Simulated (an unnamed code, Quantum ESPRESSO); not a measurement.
# Ir(111) under a row of overlayers, part 4 of 7

Which overlayers raise and which lower the work function of Ir(111), and does electronegativity predict it?

Quantum ESPRESSO 7.5; plane-wave DFT, LDA, GBRV ultrasoft pseudopotentials; geometry by the unnamed code with PAW datasets.

So far. Step 4 (Projected density of states, clean face): The atomic orbitals miss 0.1 % of the occupied states; for empty states the projections can miss much more. Step 5 (Geometry from the unnamed code, Ag overlayer): The relaxation lowers the energy by 3 meV an atom. Held were the atoms numbered 1, 2 and 3; the forces quoted are those on the free ones.

## Step 6: Self-consistent run, Ag overlayer

Level of this step: plane-wave DFT, LDA, GBRV ultrasoft pseudopotentials (Quantum ESPRESSO 7.5).

The input, Ag.esm.in:

```
&control
  prefix = 'Ag.esm'
  outdir = './out'
  pseudo_dir = './pseudo'
  calculation = 'scf'
  tprnfor = .true.
/
&system
  ibrav = 0
  nat = 6
  ntyp = 2
  ecutwfc = 40
  ecutrho = 200
  occupations = 'smearing'
  smearing = 'mv'
  degauss = 0.02
  assume_isolated = 'esm'
  esm_bc = 'bc1'
/
&electrons
  conv_thr = 1e-07
  mixing_beta = 0.4
  electron_maxstep = 120
  mixing_mode = 'local-TF'
/
ATOMIC_SPECIES
  Ir  192.2170  ir_lda_v1.2.uspp.F.UPF
  Ag  107.8682  ag_lda_v1.4.uspp.F.UPF
CELL_PARAMETERS angstrom
  2.71529003979442 0.00000000000000 0.00000000000000
  1.35764501989721 2.35151015310483 0.00000000000000
  0.00000000000000 0.00000000000000 27.86810013480000
ATOMIC_POSITIONS crystal
  Ir  0.666666666667 0.666666666667 -0.203912051709
  Ir  0.000000000000 0.000000000000 -0.124357829409
  Ir  0.333333333333 0.333333333333 -0.044803607009
  Ir  0.666666666667 0.666666666667 0.035947753446
  Ir  0.000000000000 -0.000000000000 0.115017629573
  Ag  0.333333333333 0.333333333333 0.203912051709
K_POINTS automatic
  12 12 1 0 0 0
```

Launch:

```bash
> OMP_NUM_THREADS=1 mpirun -n 4 pw.x -nk 4 -in Ag.esm.in > Ag.esm.out
```

Output:

```text
[banner, memory and clock lines left out]
Program PWSCF v.7.5 starts

          URL

     Message from routine setup:
     using ibrav=0 with symmetry is DISCOURAGED, use correct ibrav instead

     G-vector sticks info

     bravais-lattice index     =            0
     lattice parameter (alat)  =       5.1312  a.u.
     unit-cell volume          =    1200.7900 (a.u.)^3
     number of atoms/cell      =            6
     number of atomic types    =            2
     number of electrons       =        94.00
     number of Kohn-Sham states=           56
     kinetic-energy cutoff     =      40.0000  Ry
     charge density cutoff     =     200.0000  Ry
     scf convergence threshold =      1.0E-07
     mixing beta               =       0.4000
     number of iterations used =            8  local-TF  mixing
     Exchange-correlation=  SLA  PZ   NOGX NOGC
                           (   1   1   0   0   0   0   0)

     Effective Screening Medium Method
     Boundary Conditions: Vacuum-Slab-Vacuum
     total charge in unit cell        =   0.0000
     grid points for fit at edges     =        4

     celldm(1)=   5.131155  celldm(2)=   0.000000  celldm(3)=   0.000000
     celldm(4)=   0.000000  celldm(5)=   0.000000  celldm(6)=   0.000000

     crystal axes: (cart. coord. in units of alat)
               a(1) = (   1.000000   0.000000   0.000000 )
               a(2) = (   0.500000   0.866025   0.000000 )
               a(3) = (   0.000000   0.000000  10.263397 )

     reciprocal axes: (cart. coord. in units 2 pi/alat)
               b(1) = (  1.000000 -0.577350  0.000000 )
               b(2) = (  0.000000  1.154701  0.000000 )
               b(3) = (  0.000000  0.000000  0.097434 )

     PseudoPot. # 1 for Ir read from file:
     ./pseudo/ir_lda_v1.2.uspp.F.UPF
     Pseudo is Ultrasoft + core correction, Zval = 15.0
     Generated by new atomic code, or converted to UPF format
     Using radial grid of  983 points,  7 beta functions with:
                l(1) =   0
                l(2) =   0
                l(3) =   1
                l(4) =   1
                l(5) =   1
                l(6) =   2
                l(7) =   2
     Q(r) pseudized with  8 coefficients,  rinner =    1.400   1.400   1.400
                                                       1.400   1.400

     PseudoPot. # 2 for Ag read from file:
     ./pseudo/ag_lda_v1.4.uspp.F.UPF
     Pseudo is Ultrasoft + core correction, Zval = 19.0
     Generated by new atomic code, or converted to UPF format
     Using radial grid of  887 points,  6 beta functions with:
                l(1) =   0
                l(2) =   0
                l(3) =   1
                l(4) =   1
                l(5) =   2
                l(6) =   2
     Q(r) pseudized with  6 coefficients,  rinner =    1.300   1.300   1.300
                                                       1.300   1.300

     atomic species   valence    mass     pseudopotential
     Ir               15.00   192.21700     Ir( 1.00)
     Ag               19.00   107.86820     Ag( 1.00)

      6 Sym. Ops. (no inversion) found

   Cartesian axes

     site n.     atom                  positions (alat units)
         1        Ir     tau(   1) = (   1.0000000   0.5773503  -2.0928304  )
         2        Ir     tau(   2) = (   0.0000000   0.0000000  -1.2763338  )
         3        Ir     tau(   3) = (   0.5000000   0.2886751  -0.4598372  )
         4        Ir     tau(   4) = (   1.0000000   0.5773503   0.3689461  )
         5        Ir     tau(   5) = (   0.0000000   0.0000000   1.1804716  )
         6        Ag     tau(   6) = (   0.5000000   0.2886751   2.0928304  )

     number of k points=    19  Marzari-Vanderbilt smearing, width (Ry)=  0.0200
                       cart. coord. in units 2pi/alat
        k(    1) = (   0.0000000   0.0000000   0.0000000), wk =   0.0138889
        k(    2) = (   0.0000000   0.0962250   0.0000000), wk =   0.0833333
        k(    3) = (   0.0000000   0.1924501   0.0000000), wk =   0.0833333
        k(    4) = (   0.0000000   0.2886751   0.0000000), wk =   0.0833333
        k(    5) = (   0.0000000   0.3849002   0.0000000), wk =   0.0833333
        k(    6) = (   0.0000000   0.4811252   0.0000000), wk =   0.0833333
        k(    7) = (   0.0000000  -0.5773503   0.0000000), wk =   0.0416667
        k(    8) = (   0.0833333   0.1443376   0.0000000), wk =   0.0833333
        k(    9) = (   0.0833333   0.2405626   0.0000000), wk =   0.1666667
        k(   10) = (   0.0833333   0.3367877   0.0000000), wk =   0.1666667
        k(   11) = (   0.0833333   0.4330127   0.0000000), wk =   0.1666667
        k(   12) = (   0.0833333  -0.6254628   0.0000000), wk =   0.1666667
        k(   13) = (   0.1666667   0.2886751   0.0000000), wk =   0.0833333
        k(   14) = (   0.1666667   0.3849002   0.0000000), wk =   0.1666667
        k(   15) = (   0.1666667  -0.6735753   0.0000000), wk =   0.1666667
        k(   16) = (   0.1666667  -0.5773503   0.0000000), wk =   0.0833333
        k(   17) = (   0.2500000  -0.7216878   0.0000000), wk =   0.0833333
        k(   18) = (   0.2500000  -0.6254628   0.0000000), wk =   0.1666667
        k(   19) = (   0.3333333  -0.5773503   0.0000000), wk =   0.0277778

     Dense  grid:    57507 G-vectors     FFT dimensions: (  24,  24, 240)

     Smooth grid:    41127 G-vectors     FFT dimensions: (  24,  24, 216)

     Initial potential from superposition of free atoms

     starting charge      90.9998, renormalised to      94.0000

     negative rho (up, down):  1.848E+00 0.000E+00
     Starting wfcs are   73 randomized atomic wfcs

     Self-consistent Calculation

     iteration #  1     ecut=    40.00 Ry     beta= 0.40
     Davidson diagonalization with overlap
     c_bands:  3 eigenvalues not converged
     c_bands:  4 eigenvalues not converged
     c_bands:  4 eigenvalues not converged
     c_bands:  3 eigenvalues not converged
     ethr =  1.00E-02,  avg # of iterations = 13.4

     negative rho (up, down):  1.860E+00 0.000E+00

     total energy              =   -1171.60219222 Ry
     estimated scf accuracy    <    1007.02931027 Ry

     iteration #  2     ecut=    40.00 Ry     beta= 0.40
     Davidson diagonalization with overlap
     c_bands:  1 eigenvalues not converged
     ethr =  1.00E-02,  avg # of iterations = 29.5

     negative rho (up, down):  1.758E+00 0.000E+00

     total energy              =   -1150.64021772 Ry
     estimated scf accuracy    <    1142.44073422 Ry

     iteration #  3     ecut=    40.00 Ry     beta= 0.40
     Davidson diagonalization with overlap
[...]
-54.5899 -54.5491 -54.5125 -14.4826 -13.6801 -12.6356 -12.0760 -11.8022
   -11.2983 -10.9326 -10.6266 -10.5233 -10.3966 -10.3278  -9.9952  -9.7609
    -9.6186  -9.2784  -9.1390  -9.0692  -8.9380  -8.8684  -8.6695  -8.4591
    -8.0263  -7.9150  -7.7199  -7.5407  -7.3728  -7.0328  -6.8677  -6.5824
    -6.2027  -5.8854  -5.6548  -5.1068  -4.9616  -3.9714  -2.4882  -1.0424

          k = 0.0833 0.3368 0.0000 (  5140 PWs)   bands (ev):

   -97.1095 -60.7406 -60.6240 -60.5983 -55.4437 -55.3815 -55.3387 -55.3216
   -55.1441 -55.0798 -55.0662 -55.0139 -54.9340 -54.8818 -54.8085 -54.6382
   -54.6304 -54.5549 -54.5403 -13.5138 -12.9474 -12.3573 -11.9497 -11.5906
   -11.4708 -11.2733 -10.9734 -10.6681 -10.3044 -10.1445  -9.9985  -9.7943
    -9.4759  -9.1917  -9.0609  -8.9910  -8.8234  -8.7348  -8.4390  -8.3391
    -7.8433  -7.5725  -7.2723  -6.9841  -6.5935  -6.3612  -5.9302  -5.7560
    -5.5689  -5.3792  -5.2679  -4.9077  -4.5439  -3.1497  -1.4675   0.2110

          k = 0.0833 0.4330 0.0000 (  5165 PWs)   bands (ev):

   -97.1032 -60.7938 -60.6404 -60.5913 -55.5230 -55.4722 -55.4422 -55.3059
   -55.1885 -55.1212 -55.1123 -55.0441 -54.9802 -54.9611 -54.9097 -54.6682
   -54.6322 -54.5906 -54.5337 -13.0773 -12.7128 -12.4664 -12.2005 -12.0066
   -11.6883 -11.5594 -11.3947 -10.8644 -10.4234  -9.9280  -9.6067  -9.3634
    -9.2379  -9.0959  -8.9906  -8.8153  -8.6126  -8.1473  -7.9017  -7.4931
    -7.3068  -6.9676  -6.4510  -6.1037  -5.9932  -5.6835  -5.1619  -5.0798
    -4.6492  -4.5524  -4.2566  -4.1577  -3.6753  -2.1686  -0.4458   1.2756

          k = 0.0833-0.6255 0.0000 (  5147 PWs)   bands (ev):

   -97.0996 -60.8241 -60.6498 -60.5872 -55.5890 -55.5388 -55.4957 -55.2780
   -55.2158 -55.1444 -55.1378 -55.0658 -55.0213 -54.9842 -54.9586 -54.6886
   -54.6300 -54.6113 -54.5298 -13.0528 -12.9050 -12.4686 -12.4019 -12.1994
   -11.7901 -11.7281 -11.6455 -10.9787 -10.4979  -9.9798  -9.5385  -9.3769
    -9.2962  -9.0051  -8.8707  -8.3452  -8.1424  -8.0627  -7.5588  -6.7980
    -6.5887  -6.1510  -5.9113  -5.3439  -5.1518  -5.0550  -4.8451  -4.6378
    -4.2892  -3.6709  -3.0758  -2.5954  -2.3763  -1.4547  -0.3239   0.4929

          k = 0.1667 0.2887 0.0000 (  5123 PWs)   bands (ev):

   -97.1104 -60.7257 -60.6281 -60.5994 -55.4348 -55.3553 -55.3187 -55.3030
   -55.1387 -55.0913 -55.0585 -55.0091 -54.9462 -54.8519 -54.7772 -54.6449
   -54.6340 -54.5652 -54.5409 -13.5166 -12.9124 -12.1167 -11.4515 -11.2987
   -11.0895 -10.9753 -10.9107 -10.7520 -10.5910 -10.5101 -10.1630 -10.0938
    -9.9410  -9.6005  -9.3932  -9.1734  -9.1179  -8.6795  -8.3949  -8.2465
    -8.0585  -7.8331  -7.2416  -7.1491  -6.7535  -6.5402  -5.8190  -5.7310
    -5.6638  -5.3789  -5.2939  -5.0170  -4.5396  -3.1610  -1.5253   0.1705

          k = 0.1667 0.3849 0.0000 (  5131 PWs)   bands (ev):

   -97.1042 -60.7699 -60.6535 -60.5924 -55.4711 -55.4148 -55.4000 -55.3276
   -55.1753 -55.1529 -55.1257 -55.0357 -54.9948 -54.9340 -54.8658 -54.6991
   -54.6315 -54.6214 -54.5338 -12.6966 -12.3762 -12.0629 -11.7112 -11.4771
   -11.2866 -11.0677 -10.9026 -10.6727 -10.4503 -10.2510 -10.0845  -9.8819
    -9.7533  -9.5552  -9.3645  -9.2227  -8.8832  -8.6387  -8.4530  -8.1043
    -7.7676  -7.2958  -7.1790  -6.7073  -6.3597  -6.2089  -5.2167  -4.9754
    -4.6533  -4.4762  -4.0778  -4.0022  -3.4458  -2.0495  -0.4062   1.3966

          k = 0.1667-0.6736 0.0000 (  5148 PWs)   bands (ev):

   -97.0996 -60.8012 -60.6731 -60.5872 -55.5347 -55.4853 -55.4502 -55.2936
   -55.2034 -55.1918 -55.1810 -55.0556 -55.0364 -54.9832 -54.9240 -54.7411
   -54.6640 -54.6284 -54.5287 -12.5371 -12.4475 -11.9431 -11.8742 -11.7463
   -11.3894 -11.2737 -11.1075 -10.7937 -10.5426 -10.1240  -9.9386  -9.6083
    -9.5430  -9.1777  -9.1099  -8.8667  -8.7851  -8.3727  -7.9744  -7.6044
    -7.4449  -7.1124  -6.4041  -6.2092  -6.0736  -5.7410  -4.9365  -4.7219
    -4.3045  -3.3568  -2.7029  -2.3950  -1.7154  -0.5092   0.9173   1.2746

          k = 0.1667-0.5774 0.0000 (  5127 PWs)   bands (ev):

   -97.0980 -60.8123 -60.6804 -60.5853 -55.5602 -55.5117 -55.4679 -55.2772
   -55.2199 -55.2079 -55.1969 -55.0631 -55.0511 -55.0000 -54.9439 -54.7566
   -54.6797 -54.6273 -54.5268 -12.5572 -12.5384 -11.9828 -11.9131 -11.8218
   -11.4109 -11.3431 -11.1682 -10.8055 -10.6153 -10.2720  -9.7060  -9.6712
    -9.5029  -9.0667  -8.9238  -8.8181  -8.6235  -8.1598  -8.0395  -7.1718
    -6.9990  -6.9651  -6.2093  -5.7419  -5.5214  -5.3923  -5.0213  -4.8415
    -4.4779  -2.2755  -1.5871  -1.1886  -0.8784  -0.4736  -0.0846   0.7101

          k = 0.2500-0.7217 0.0000 (  5131 PWs)   bands (ev):

   -97.0996 -60.7856 -60.6887 -60.5872 -55.4964 -55.4513 -55.4184 -55.3193
   -55.2323 -55.2209 -55.1593 -55.0874 -55.0318 -54.9632 -54.8968 -54.7758
   -54.6989 -54.6277 -54.5282 -12.1439 -12.0909 -11.7220 -11.6284 -11.2746
   -11.0653 -10.9024 -10.7653 -10.6417 -10.4525 -10.2704 -10.1533  -9.9155
    -9.7833  -9.6808  -9.4587  -9.3287  -8.6409  -8.5446  -8.3841  -8.0506
    -7.7490  -7.3390  -7.0040  -6.6004  -6.4666  -5.8227  -4.9169  -4.6334
    -4.3189  -3.3088  -2.5768  -2.2645  -1.4791  -0.2522   1.1518   2.2355

          k = 0.2500-0.6255 0.0000 (  5126 PWs)   bands (ev):

   -97.0970 -60.7882 -60.7154 -60.5843 -55.5022 -55.4596 -55.4190 -55.3284
   -55.2902 -55.2634 -55.1688 -55.1138 -55.0517 -54.9717 -54.9038 -54.8309
   -54.7558 -54.6255 -54.5249 -12.1072 -11.9355 -11.5487 -11.4248 -11.2296
   -11.0937 -10.8585 -10.7550 -10.6587 -10.5787 -10.3087 -10.1058  -9.8938
    -9.7091  -9.5717  -9.3318  -9.0941  -8.6321  -8.4508  -8.0828  -7.8149
    -7.7146  -7.2310  -6.8153  -6.5302  -5.8962  -5.5363  -5.0663  -4.9018
    -4.6201  -1.7239  -1.2065  -0.4950   0.0802   0.5466   0.8887   1.2411

          k = 0.3333-0.5774 0.0000 (  5085 PWs)   bands (ev):

   -97.0960 -60.7573 -60.7569 -60.5830 -55.4460 -55.4158 -55.4151 -55.3761
   -55.3306 -55.3213 -55.1548 -55.1324 -55.0629 -54.9366 -54.8961 -54.8584
   -54.8289 -54.6245 -54.5235 -11.6881 -11.6396 -11.6218 -11.1087 -11.1064
   -11.0660 -10.7766 -10.7672 -10.6004 -10.4499 -10.0497 -10.0273 -10.0053
    -9.9921  -9.6312  -9.3815  -9.3348  -8.5217  -8.4806  -8.2456  -8.0260
    -7.3725  -7.2991  -7.0222  -6.7832  -5.6002  -5.5827  -5.1596  -5.0934
    -5.0760  -0.4587  -0.2747  -0.0614   0.0915   0.3951   0.9478   1.2144

     the Fermi energy is    -5.5868 ev

!    total energy              =   -1204.97335935 Ry
     estimated scf accuracy    <       0.00000002 Ry
     smearing contrib. (-TS)   =       0.00063980 Ry
     internal energy E=F+TS    =   -1204.97399915 Ry

     The total energy is F=E-TS. E is the sum of the following terms:
     one-electron contribution =   42023.87723974 Ry
     hartree contribution      =  -21030.24581325 Ry
     xc contribution           =    -279.73334186 Ry
     ewald contribution        =  -21918.87208377 Ry

     convergence has been achieved in  86 iterations

     negative rho (up, down):  1.555E+00 0.000E+00

     Forces acting on atoms (cartesian axes, Ry/au):

     atom    1 type  1   force =     0.00000000    0.00000000    0.03204312
     atom    2 type  1   force =     0.00000000    0.00000000   -0.01072888
     atom    3 type  1   force =     0.00000000    0.00000000    0.00455645
     atom    4 type  1   force =     0.00000000    0.00000000    0.00147017
     atom    5 type  1   force =     0.00000000    0.00000000   -0.00824542
     atom    6 type  2   force =     0.00000000    0.00000000   -0.01944622

     Total force =     0.040136     Total SCF correction =     0.000658

     XML data file, charge density, pseudopotentials, collected wavefunctions

Note: The following floating-point exceptions are signalling: IEEE_DIVIDE_BY_ZERO IEEE_UNDERFLOW_FLAG
Note: The following floating-point exceptions are signalling: IEEE_DIVIDE_BY_ZERO IEEE_UNDERFLOW_FLAG
Note: The following floating-point exceptions are signalling: IEEE_DIVIDE_BY_ZERO IEEE_UNDERFLOW_FLAG
Note: The following floating-point exceptions are signalling: IEEE_DIVIDE_BY_ZERO IEEE_UNDERFLOW_FLAG
```

Numbers from this step:

| Property | Result |
| --- | --- |
| free energy | -16394.4977 eV |
| Fermi energy | -5.587 eV |
| vacuum line at the lower end of the cell, over the Fermi level | 5.888 eV |
| vacuum line at the upper end of the cell, over the Fermi level | 5.286 eV |

The potential energy, planar mean oscillates, so the rows of the table below give means over windows of 2.26 Å about each position, cut where the curve ends. Its maxima inside the range that stand out by 2 % of the span (Å: eV): -4.6: -1.33, -2.3: -1.53, -0.1: -1.20, 2.1: -1.49, 4.5: 1.31. Its minima: -5.7: -26.4, -3.5: -26.8, -1.3: -26.7, 1.1: -26.8, 3.2: -26.4, 5.7: -25.9.

Electrostatic potential energy of an electron; zero at the Fermi level. Table of potential energy, planar mean by z; means over each step:

z (Å), potential energy, planar mean (eV) and a bar from the least value:
```
   -12.80        5.9 ##############################
   -10.54        5.9 ##############################
    -8.28        5.6 ##############################
    -6.02      -11.9 ###
    -3.76      -13.6 
    -1.50      -13.6 
     0.76      -13.6 
     3.02      -13.2 #
     5.28      -10.2 #####
     7.54        3.9 ###########################
     9.80        5.3 #############################
    12.06        5.3 #############################
```

The covered face stands at 5.29 eV against 5.90 eV when clean.

Inside the slab this potential holds the local part of the pseudopotentials, which can be repulsive at the nuclei; only its value in the vacuum has a meaning of its own.

[end of part 4 of 7]

[Logs are printed without paths, hosts, clocks, repeated set-up lines and the standing remarks that a program may print on its own settings, such as how far it seeks lower states.]

[Hosts, paths, dates, database ids (printed as entryN), source tags and the programs' standing remarks are cut or masked in the printed files.]

[Maps of the electrostatic potential energy from the unnamed code leave out the sawtooth potential of an applied field or a dipole correction, so their vacuum need not be flat; planar profiles and work functions include it.]
